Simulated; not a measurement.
## 1 ML Ni on Cu(111), hcp site, 2 substrate layers, relaxed: exchange against strain, a fit and a prediction

One exchange coupling of 1 ML Ni on Cu(111), hcp site, 2 substrate layers, relaxed was computed for several values of in-plane strain. Fit a simple law to all rows but one, and predict the row left out.

Method: PBE; plane-wave spin-polarised DFT, collinear, PAW, exchange couplings from one run's states; PAW set soft_1.

In doubt: couplings from runs with rigid moments are approximate, which bears on exchange couplings and what follows from them.

### 1. The starting structure

The cell holds 3 atoms: 2 Cu and 1 Ni. Its edges and angles: a = 2.556 Å, b = 2.556 Å, c = 18.127 Å, α = 90.0°, β = 90.0°, γ = 120.0°. Relaxed from a cell built as: pseudomorphic film on a typed substrate lattice, hard-sphere layer spacings, unrelaxed, 14 A of vacuum. Vacuum lies along c.

### 2. The reference run

The input, input.yaml:

```yaml
crystal:
  lattice:
    - [2.5561908, 2.9e-07, 0.0]
    - [-1.27809565, 2.21372603, 0.0]
    - [0.0, 0.0, 18.127407]
  atoms:
    - { symbol: Cu, position: [0.0, 0.0, 0.38661822] }
    - { symbol: Cu, position: [0.66666667, 0.33333333, 0.50143278] }
    - { symbol: Ni, position: [0.0, 0.0, 0.61324101], spin: 0.4 }
magnetization:
  spin_polarized: true
kpoints:
  mp_grid: { grid: [20, 20, 1] }
  band_path:
    path:
      - [0.0, 0.0, 0.0]
      - [0.4999999996, 8.0e-10, 0.0]
      - [0.3333333331, 0.3333333344, 0.0]
      - [0.0, 0.0, 0.0]
    npoints: 11
hamiltonian:
  xc: pbe
  pseudopotentials: { kind: paw, paw: { folder: soft_1 } }
scf:
  occupations: { method: fermi_dirac, width: 0.05 }
  lower_state_search: "off"
output:
  write_bands: true
  eigenstates:
    nscf_kmesh: { grid: [34, 34, 1] }
    top_band: c56
    exchange_couplings: { magnetic: [{ species: Ni }] }
checkpoint:
  read: ground.run
```

On the command line:

```bash
$ dft run input.yaml --threads 4 --pin off --max-ram 8192MiB --backend cpu --events-out ev --progress --plain --runs-dir out
```

Numbers of over 12 decimals in the logs are rounded to 6 here.

What it wrote:

```text
[...]
k-point 0 ↑: bands = [... 24 lower, 0.7217, 0.9789, 0.9789, 1.3482, 2.0192, 2.0192, 2.7202, 6.7959, ... 2 higher]
  k-point 1 ↑: bands = [... 24 lower, 0.7299, 0.9266, 0.9948, 1.4529, 1.9195, 2.0148, 2.9700, 6.8668, ... 2 higher]
  k-point 2 ↑: bands = [... 24 lower, 0.7503, 0.8834, 1.0491, 1.4590, 1.9965, 2.0022, 3.4916, 7.0793, ... 2 higher]
  k-point 43 ↓: bands = [... 24 lower, 1.4831, 1.6100, 2.2345, 5.9921, 6.2819, 7.3942, 7.7374, 8.6968, ... 2 higher]
[key lines of the parts left out:]
SCF converged after 3 iterations
Magnetization: 0.3978 μB (28.1989 up, 27.8011 down)
Free energy (F): -19088.902415 eV
Fermi energy:    2.403317 eV
```

It took 4.1 min on 4 threads of Arm Neoverse V1, shared host; peak memory 2.9 GiB.

No rotation is typed; constrained moments failed or did not fit here, and the run fell back to rigid ones.

The state is ferromagnetic, the couplings are taken by the formula for rigid moments, and E = −Σ J_ij e_i·e_j over ordered pairs of unit vectors. The series follows the Ni–Ni pairs at 2.56 Å that are the strongest in this run. The other runs scale the plane of the sheet and the atoms with it by 1 + ε, without relaxing, and converge the same order anew.

### 3. The series

| strain ε (%) | J (meV) | mean-field temperature (K) | largest moment (μB) | cheapest rotation on the mesh | gap |
| --- | --- | --- | --- | --- | --- |
| -4 | 0.7021 | 39.9 | 0.24 | not negative | none |
| -2 | 1.632 | 99.8 | 0.37 | not negative | none |
| -1 | 1.861 | 115 | 0.41 | not negative | none |
| 0 | 2.047 | 125 | 0.43 | not negative | none |
| +1 | 2.226 | 135 | 0.46 | not negative | none |
| +2 | ? | ? | ? | ? | ? |
| +4 | 2.749 | 162 | 0.55 | not negative | none |

The cheapest rotation is the lowest energy of a small turn of the moments; a negative one marks a state that is not the lowest by its couplings. Wanted: J at strain ε = +2 %.

### 4. The fit

J is a net of several terms, and no law is assured; as a first guess try a power of the distance, |J| ∝ d^(−n), a straight line of ln|J| against ln(1 + ε): ln|J| = a + b ln(1 + ε), with n = −b.

| x = ln(1 + ε) | y = ln\|J\| | x − x̄ | y − ȳ | fit |
| --- | --- | --- | --- | --- |
| -0.04082 | -0.3537 | -0.0372 | -0.901 | -0.02921 |
| -0.02020 | 0.4898 | -0.0166 | -0.0577 | 0.2907 |
| -0.01005 | 0.6211 | -0.00640 | 0.0736 | 0.4482 |
| 0 | 0.7164 | 0.00365 | 0.169 | 0.6042 |
| 0.009950 | 0.8002 | 0.0136 | 0.253 | 0.7585 |
| 0.03922 | 1.011 | 0.0429 | 0.464 | 1.213 |

With x̄ = -0.003651 and ȳ = 0.5475, least squares gives b = Σ(x − x̄)(y − ȳ)/Σ(x − x̄)² = 15.52 and a = ȳ − b x̄ = 0.6042. At x = 0.01980 the line gives y = 0.9114, so J = 2.49 meV.

### 5. Results

```yaml
j_predicted_by_the_fit: 2.49 meV
j_of_the_withheld_run: 2.41 meV
mean_field_temperature_of_the_withheld_run: 145 K
largest_moment_of_the_withheld_run: 0.490 μB
its_cheapest_rotation_and_gap: not negative, none
```

The fit predicts 2.49 meV, and the withheld run gave 2.41 meV: a miss of 3.2 %. The line holds the rows used within 39 % of J, so this law does not describe the series. No exponent is read from so poor a fit. In 7 of the 7 runs the program gave no Tyablikov temperature (low dimensional).

To bear in mind: Computed site moments are counted inside spheres whose size follows the cell. Couplings at rigid moments can miss size and sign. Atoms were strained with the cell and not relaxed. Temperatures are mean-field values for classical spins, which lie above the model's own transition. Against total energies, removing the moments altogether costs 5.5 meV a magnetic atom in free energy at this smearing and 6.1 meV at zero width, no more than the order of the 16 meV that disordering costs in the model, so a model of fixed moments is doubtful. The program's own search for lower states was off in the run that this rests on.

[Logs and program files are shortened in this print: banners, set-up blocks, solver, clock and traceback lines can be left out without a mark of their own.]

[Logs are printed without paths, hosts, clocks, repeated set-up lines and the standing remarks that a program may print on its own settings, such as how far it seeks lower states.]

[Hosts, paths, dates, database ids (printed as entryN), source tags and the programs' standing remarks are cut or masked in the printed files.]

[Where a cell is said to come from a database of computed structures, the database is the Materials Project.]
